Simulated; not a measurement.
# Te (P3_121, 3 atoms in the cell): zone-centre modes under pressure, part 2 of 3

Aim: how do the optical modes of Te (P3_121, 3 atoms in the cell) move with volume?

DFT LDA, scalar-relativistic, plane waves, PAW; PAW set soft_1.

So far. Step 4 (Tight relaxation): The largest force component left is 0.72 meV/Å and the pressure is -0.004 GPa, within the tolerances set. The cell now holds 31.32 Å³/atom.

The database entry behind the starting cell differs from later determinations by our own check (inner coordinate of an old entry), so it need not match the best structure at ambient conditions.

### Step 5. Zone-centre response at rest

Phonons follow from the second derivative of the energy, found here by linear response.

The modes at rest are the reference of the series.

input.yaml

```yaml
crystal:
  lattice:
    - [4.2773779553, 0.0, 0.0]
    - [-2.1386889777, 3.7043179709, 0.0]
    - [0.0, 0.0, 5.9293064918]
  atoms:
    - { symbol: Te, position: [0.2862315165, 0.0, 0.3333333333] }
    - { symbol: Te, position: [0.0, 0.2862315165, 0.6666666667] }
    - { symbol: Te, position: [0.7137684835, 0.7137684835, 0.0] }
kpoints:
  mp_grid: { grid: [12, 12, 8] }
hamiltonian:
  xc: lda
  pseudopotentials: { kind: paw, paw: { folder: soft_1 }, xc_functional: pbe }
scf:
  occupations: { method: methfessel_paxton, width: 0.2 }
output:
  eigenvalues: true
phonons:
  method: dfpt
```

Launch:

```
$ dft run input.yaml --threads 4 --pin off --max-ram 10240MiB --backend cpu --events-out ev --progress --plain --runs-dir out
```

Numbers of over 12 decimals in the logs are rounded to 6 here.

The program printed:

```text
zone centre: on kpoints.mp_grid the ground state, and the responses unless they are solved on pairs of k-points, stand on 320 of the mesh's 1152 k-points, reduced under 2 symmetry operations, with k and −k counted as one. Each operation leaves every solved displacement unchanged or reverses it
[...]
Crystal: 3 atoms, lattice volume = 93.948 Å³
Basis set: ecut = 420 eV, 1837 PW (Γ), exchange–correlation on 60×60×96 points (8 copies of the dense FFT grid, shifted against one another)
Bands: 29, of which v1, the nominal top of the filled ones, is band 24 counted from 1 (23 counted from 0)
Symmetry: 6 space group operations
k-points: 320 of 1152 (irreducible under 2 space group operations, time reversal used)
[...]
SCF iter   1: F=—  HF=-20481.851336 eV  |F-HF|=—  |Δ(HF+E_count)|=         —  Δρ=1.43e-2  dr2=1.34e-1  ethr=3.10e-3  ⟨swp⟩=8.8  Hψ=46029  notcnv=0
[...]
SCF iter   9: F=-20481.815327 eV  HF=-20481.815327 eV  |F-HF|=3.64e-12  |Δ(HF+E_count)|=  2.55e-11  S|Δr|=    0.00e0  Δρ=1.10e-7  dr2=9.15e-12  ethr=1.00e-12  ⟨swp⟩=8.4  Hψ=57771  notcnv=0
SCF 1 converged in 9 iterations: F = -20481.815327 eV  dr2 = 9.15e-12
[...]
DFPT response loops at Γ: preconditioner auto → Kerker (q_TF=auto, 2.439 Å⁻¹) (partly filled bands, converged f_vac=0.009); β = 1.00, the filter's whole step (`scf.mixing.beta` (0.50) is not read by the response loops under this deck's `scf.mixing.preconditioner`; to damp them name `kerker` or `kerker_dos`, under which they read `scf.mixing.beta`, and type it under 1.00, their step now; both keys bind the ground state too); Broyden in place of MSR1
SCF converged after 9 iterations
[...]
Free energy (F): -20481.815327 eV
[...]
Internal energy: -20481.818950 eV  (E = F + TS)
E sigma→0 (E₀):  -20481.816233 eV
Entropy (-TS):   0.003623 eV (1.208 meV/atom)
Fermi energy:    9.763373 eV
[...]
--- Band table (eV; the first three rows and the last of 320) ---
  k-point 0: bands = [... 20 lower, 7.1259, 7.9213, 7.9213, 8.5463, 10.7432, 10.7432, 11.4331, 14.5837, ... 1 higher]
  k-point 1: bands = [... 20 lower, 7.2520, 7.9865, 8.1090, 8.5764, 10.5993, 10.6284, 11.2588, 14.1199, ... 1 higher]
  k-point 2: bands = [... 20 lower, 7.2109, 8.1739, 8.4494, 8.6651, 10.2893, 10.3508, 10.8435, 13.7242, ... 1 higher]
  k-point 319: bands = [... 20 lower, 4.9239, 8.1992, 8.5691, 9.4569, 10.3456, 11.2784, 11.3356, 14.6633, ... 1 higher]
--- Phonons (Γ-DFPT): 3 representative perturbations + reference, on 320 of 1152 k-points (Σ response iterations 9) ---
  k mesh reduced under 2 symmetry operations, with k and −k counted as one. Each operation leaves every solved displacement unchanged or reverses it
  ASR residual: 1.141e-4 → 0.000e0 eV/Å²; symmetrization residual: 3.755e-6 eV/Å²
  ASR residual per site (eV/Å²): 1.14e-4 1.14e-4 1.14e-4
  Γ frequencies (cm⁻¹): 0.00 0.00 0.00 81.42 81.42 89.73 96.81 126.69 126.69
  non-analytic LO–TO correction: not included (Born effective charges unavailable; polar crystals: no LO–TO splitting at Γ)
```

Wall time 71 s (4 threads of Arm Neoverse V2, shared host); peak memory 2.4 GiB; 4.5 min of CPU time.

In the SCF lines HF is the Harris–Foulkes energy and dr2 the Hartree energy of the density residual, in eV; the loop may stop once dr2 is under the threshold and the program's other checks hold. Hψ counts applications of the Hamiltonian.

This step gave:

```yaml
sum_rule_residual_before_enforcement: 1.14e-4 eV/Å²
point_group: 32
highest_optical_mode_at_the_zone_centre_no_lo_to_term: 126.7 cm⁻¹
lowest_optical_zone_centre_mode: 81.42 cm⁻¹
```

Patterns of degenerate modes are one choice out of their space. Modes at Γ:

```
mode  frequency (cm⁻¹)  symmetry
   1               0.0  acoustic
   2               0.0  acoustic
   3               0.0  acoustic
   4              81.4         E
   5              81.4         E
   6              89.7        A2
   7              96.8        A1
   8             126.7         E
   9             126.7         E
```

Displacements in mode 4 (81.4 cm⁻¹), the largest set to 1:
```
Te1 -0.17  1.00 -0.27
Te2  0.95 -0.35  0.17
Te3 -0.78 -0.65  0.09
```

Displacements in mode 6 (89.7 cm⁻¹), the largest set to 1:
```
Te1  0.00  1.00  0.00
Te2 -0.87 -0.50  0.00
Te3  0.87 -0.50  0.00
```

Before it was imposed, the acoustic sum rule was missed by 1.1e-4 eV/Å². Small misses are needed for a sound result but don't prove that mesh and cutoff are converged. The lowest optical mode is real, 81.4 cm⁻¹.

### Step 6. A member of the series: 1.06 times the volume at rest

The cell is set to 1.06 times the volume at rest, and shape and atoms relax at that volume.

input.yaml, the sections that differ from step 5:

```yaml
crystal:
  lattice:
    - [4.3897265979, 0.0, 0.0]
    - [-2.1948632989, 3.8016147495, 0.0]
    - [0.0, 0.0, 5.967467666]
  atoms:
    - { symbol: Te, position: [0.2790382617, 0.0, 0.3333333333] }
    - { symbol: Te, position: [0.0, 0.2790382617, 0.6666666667] }
    - { symbol: Te, position: [0.7209617383, 0.7209617383, 0.0] }
output:
  forces: true
  stress: true
  eigenvalues: true
relax:
  adjacent_minimum: "off"
  f_tol: 0.001
  max_steps: 60
  cell: { stress_tol: 0.01, fix: [volume] }
# kpoints, hamiltonian, scf: as in step 5
# phonons: removed
```

The program printed:

```text
[...]
Crystal: 3 atoms, lattice volume = 99.585 Å³
Basis set: ecut = 420 eV, 1945 PW (Γ)
Bands: 29, of which v1, the nominal top of the filled ones, is band 24 counted from 1 (23 counted from 0)
Symmetry: 6 space group operations
[...]
k-points: 131 of 1152 (time reversal used)
[...]
cell:  # Å, volume = 99.5854 Å³
    - [4.403920, -2.8960894840647014e-11, -5.235777376635058e-19]
    - [-2.201960, 3.813907, -5.235777376575527e-19]
    - [-7.1176032276224e-19, -1.2328050418077554e-18, 5.929064]
  atoms:
    - { symbol: Te, position: [0.275393, 0, 0.333333] }
    - { symbol: Te, position: [-2.7540082663816742e-17, 0.275393, 0.666667] }
    - { symbol: Te, position: [0.724607, 0.724607, 1.9846136197244655e-19] }
[key lines of the parts left out:]
SCF converged after 5 iterations
Free energy (F): -20481.782015 eV
Fermi energy:    8.937631 eV
P = ⅓ Tr σ = -1.7364 GPa (-17.364 kbar)
```

Wall time 36 s (4 threads); peak memory 0.57 GiB.

The steps of the relaxation:

```
step  energy less that of the first step (eV)  largest force component (eV/Å)  pressure (GPa)  volume (Å³)
   1                                   0.0000                          0.0772           -2.19        99.59
   2                                  -0.0026                          0.0145           -1.83        99.59
   3                                  -0.0027                          0.0015           -1.73        99.59
   4                                  -0.0027                          0.0000           -1.74        99.59
  5*                                  -0.0027                          0.0000           -1.74        99.59
```

Relaxation steps marked * repeat the geometry before them on a plane-wave basis chosen anew for their cell, so energy and pressure can jump there.

The run keeps the 6 symmetry operations that it works with, so distortions that break them were not tested.

```
conventional cell, symmetrised  before  after  change
                         a (Å)   4.390  4.404  +0.3 %
                         b (Å)   4.390  4.404  +0.3 %
                         c (Å)   5.967  5.929  -0.6 %
              volume (Å³/atom)   33.20  33.20  +0.0 %
```

The atoms that moved most (Å, as changes of fractional coordinates times the final cell):

```
atom      dx      dy     dz  length
 Te3   0.008   0.014  0.000   0.016
 Te2   0.008  -0.014  0.000   0.016
 Te1  -0.016   0.000  0.000   0.016
```

Final coordinates:

```cif
data_structure
_symmetry_space_group_name_H-M 'P 1'
_symmetry_Int_Tables_number 1
_cell_length_a 4.4039
_cell_length_b 4.4039
_cell_length_c 5.9291
_cell_angle_alpha 90.000
_cell_angle_beta 90.000
_cell_angle_gamma 120.000
_cell_volume 99.59
loop_
_atom_site_label
_atom_site_type_symbol
_atom_site_fract_x
_atom_site_fract_y
_atom_site_fract_z
_atom_site_occupancy
Te1 Te 0.27539 0.00000 0.33333 1
Te2 Te 0.00000 0.27539 0.66667 1
Te3 Te 0.72461 0.72461 0.00000 1
```

Numbers from this step:

```
pressure        : -1.736 GPa
volume per atom : 33.20 Å³
```

The largest force component left is 0.016 meV/Å, at a pressure of -1.74 GPa.

### Step 7. Modes of this member: 1.06 times the volume at rest

The zone-centre modes follow for 1.06 times the volume at rest.

input.yaml, the sections that differ from step 6:

```yaml
crystal:
  lattice:
    - [4.403920201, 0.0, 0.0]
    - [-2.2019601005, 3.8139067704, 0.0]
    - [0.0, 0.0, 5.9290639837]
  atoms:
    - { symbol: Te, position: [0.2753931604, 0.0, 0.3333333333] }
    - { symbol: Te, position: [0.0, 0.2753931604, 0.6666666667] }
    - { symbol: Te, position: [0.7246068396, 0.7246068396, 0.0] }
output:
  eigenvalues: true
phonons:
  method: dfpt
# kpoints, hamiltonian, scf: as in step 6
# relax: removed
```

The program printed:

```text
[...]
Crystal: 3 atoms, lattice volume = 99.585 Å³
Basis set: ecut = 420 eV, 1945 PW (Γ), exchange–correlation on 60×60×96 points (8 copies of the dense FFT grid, shifted against one another)
Bands: 29, of which v1, the nominal top of the filled ones, is band 24 counted from 1 (23 counted from 0)
Symmetry: 6 space group operations
k-points: 320 of 1152 (irreducible under 2 space group operations, time reversal used)
[...]
SCF iter   1: F=—  HF=-20481.826587 eV  |F-HF|=—  |Δ(HF+E_count)|=         —  Δρ=1.51e-2  dr2=1.61e-1  ethr=3.10e-3  ⟨swp⟩=8.6  Hψ=45900  notcnv=0
[...]
SCF iter  10: F=-20481.782016 eV  HF=-20481.782016 eV  |F-HF|=3.64e-12  |Δ(HF+E_count)|=  3.64e-12  S|Δr|=    0.00e0  Δρ=3.19e-8  dr2=7.20e-13  ethr=1.00e-12  ⟨swp⟩=9.2  Hψ=47124  notcnv=0
SCF 1 converged in 10 iterations: F = -20481.782016 eV  dr2 = 7.20e-13
[...]
SCF converged after 10 iterations
[...]
Free energy (F): -20481.782016 eV
[...]
Internal energy: -20481.784795 eV  (E = F + TS)
E sigma→0 (E₀):  -20481.782711 eV
Entropy (-TS):   0.002779 eV (0.926 meV/atom)
Fermi energy:    8.937631 eV
[...]
--- Band table (eV; the first three rows and the last of 320) ---
  k-point 0: bands = [... 20 lower, 6.0863, 7.0788, 7.0788, 7.8362, 9.7697, 9.7697, 10.3743, 13.7440, ... 1 higher]
  k-point 1: bands = [... 20 lower, 6.2675, 7.1485, 7.1553, 7.8451, 9.6420, 9.6778, 10.2048, 13.4082, ... 1 higher]
  k-point 2: bands = [... 20 lower, 6.2944, 7.2915, 7.3771, 7.8682, 9.3789, 9.4564, 9.8128, 13.0608, ... 1 higher]
  k-point 319: bands = [... 20 lower, 4.2792, 7.4016, 7.7759, 8.4448, 9.5023, 10.4598, 10.4641, 13.7928, ... 1 higher]
[...]
ASR residual: 2.162e-5 → 0.000e0 eV/Å²; symmetrization residual: 3.374e-6 eV/Å²
  ASR residual per site (eV/Å²): 2.16e-5 2.02e-5 2.02e-5
  Γ frequencies (cm⁻¹): 0.00 0.00 0.00 81.72 81.72 86.89 102.45 127.48 127.48
[...]
```

Elapsed: 85 s, on 4 threads; peak memory 2.6 GiB; 5.3 min of CPU time.

Numbers from this step:

| Item | Value |
| --- | --- |
| sum-rule residual before enforcement | 2.16e-5 eV/Å² |
| highest optical mode at the zone centre (no LO-TO term) | 127.5 cm⁻¹ |
| lowest optical zone-centre mode | 81.72 cm⁻¹ |

Patterns of degenerate modes are one choice out of their space. Modes at Γ:

```
mode  frequency (cm⁻¹)  symmetry
   1               0.0  acoustic
   2               0.0  acoustic
   3               0.0  acoustic
   4              81.7         E
   5              81.7         E
   6              86.9        A2
   7             102.5        A1
   8             127.5         E
   9             127.5         E
```

The lowest optical mode is real, 81.7 cm⁻¹, and the highest lies at 127.5 cm⁻¹.

### Step 8. Relaxation of a member: 0.9 times the volume at rest

The cell is set to 0.9 times the volume at rest, and shape and atoms relax at that volume.

input.yaml, the sections that differ from step 7:

```yaml
crystal:
  lattice:
    - [4.0755564975, 0.0, 0.0]
    - [-2.0377782487, 3.5295354614, 0.0]
    - [0.0, 0.0, 5.8779762547]
  atoms:
    - { symbol: Te, position: [0.2996788245, 0.0, 0.3333333333] }
    - { symbol: Te, position: [0.0, 0.2996788245, 0.6666666667] }
    - { symbol: Te, position: [0.7003211755, 0.7003211755, 0.0] }
output:
  forces: true
  stress: true
  eigenvalues: true
relax:
  adjacent_minimum: "off"
  f_tol: 0.001
  max_steps: 60
  cell: { stress_tol: 0.01, fix: [volume] }
# kpoints, hamiltonian, scf: as in step 7
# phonons: removed
```

The program printed:

```text
[...]
Crystal: 3 atoms, lattice volume = 84.554 Å³
Basis set: ecut = 420 eV, 1651 PW (Γ)
Bands: 29, of which v1, the nominal top of the filled ones, is band 24 counted from 1 (23 counted from 0)
Symmetry: 6 space group operations
[...]
k-points: 131 of 1152 (time reversal used)
[...]
cell:  # Å, volume = 84.5536 Å³
    - [4.057705, -2.8741143101062882e-11, 9.953105031869933e-19]
    - [-2.028853, 3.514076, 0]
    - [1.4354877689449536e-18, 8.2877924980521375e-19, 5.929809]
  atoms:
    - { symbol: Te, position: [0.303193, 0, 0.333333] }
    - { symbol: Te, position: [-3.1446077442234033e-19, 0.303193, 0.666667] }
    - { symbol: Te, position: [0.696807, 0.696807, -1.3527049133031908e-19] }
[key lines of the parts left out:]
SCF converged after 6 iterations
Free energy (F): -20481.672603 eV
Fermi energy:    11.390249 eV
P = ⅓ Tr σ = 5.4218 GPa (54.218 kbar)
```

Elapsed: 28 s, on 4 threads; peak memory 0.53 GiB; 1.8 min of CPU time.

Step by step:

```
step  energy less that of the first step (eV)  largest force component (eV/Å)  pressure (GPa)  volume (Å³)
   1                                   0.0000                          0.0579            5.89        84.55
   2                                  -0.0025                          0.0136            5.48        84.55
   3                                  -0.0026                          0.0014            5.43        84.55
   4                                  -0.0026                          0.0000            5.42        84.55
  5*                                  -0.0026                          0.0000            5.42        84.55
```

Relaxation steps marked * repeat the geometry before them on a plane-wave basis chosen anew for their cell, so energy and pressure can jump there.

Forces are held to the 6 operations that the run works with; a distortion that breaks them can't arise in this run.

```
conventional cell, symmetrised  before  after  change
                         a (Å)   4.076  4.058  -0.4 %
                         b (Å)   4.076  4.058  -0.4 %
                         c (Å)   5.878  5.930  +0.9 %
              volume (Å³/atom)   28.18  28.18  +0.0 %
```

The atoms that moved most (Å, as changes of fractional coordinates times the final cell):

```
atom      dx      dy     dz  length
 Te2  -0.007   0.012  0.000   0.014
 Te3  -0.007  -0.012  0.000   0.014
 Te1   0.014   0.000  0.000   0.014
```

The relaxed structure:

```
Te
1.0
     4.05771    0.00000    0.00000
    -2.02885    3.51408    0.00000
     0.00000    0.00000    5.92981
Te
3
Direct
  0.30319 0.00000 0.33333
  0.00000 0.30319 0.66667
  0.69681 0.69681 0.00000
```

This step gave:

* pressure: 5.422 GPa
* volume per atom: 28.18 Å³

The largest force component left is 0.037 meV/Å, at a pressure of 5.42 GPa.

(Continued in part 3 of 3.)

[Logs are printed without paths, hosts, clocks, repeated set-up lines and the standing remarks that a program may print on its own settings, such as how far it seeks lower states.]

[Hosts, paths, dates, database ids (printed as entryN), source tags and the programs' standing remarks are cut or masked in the printed files.]
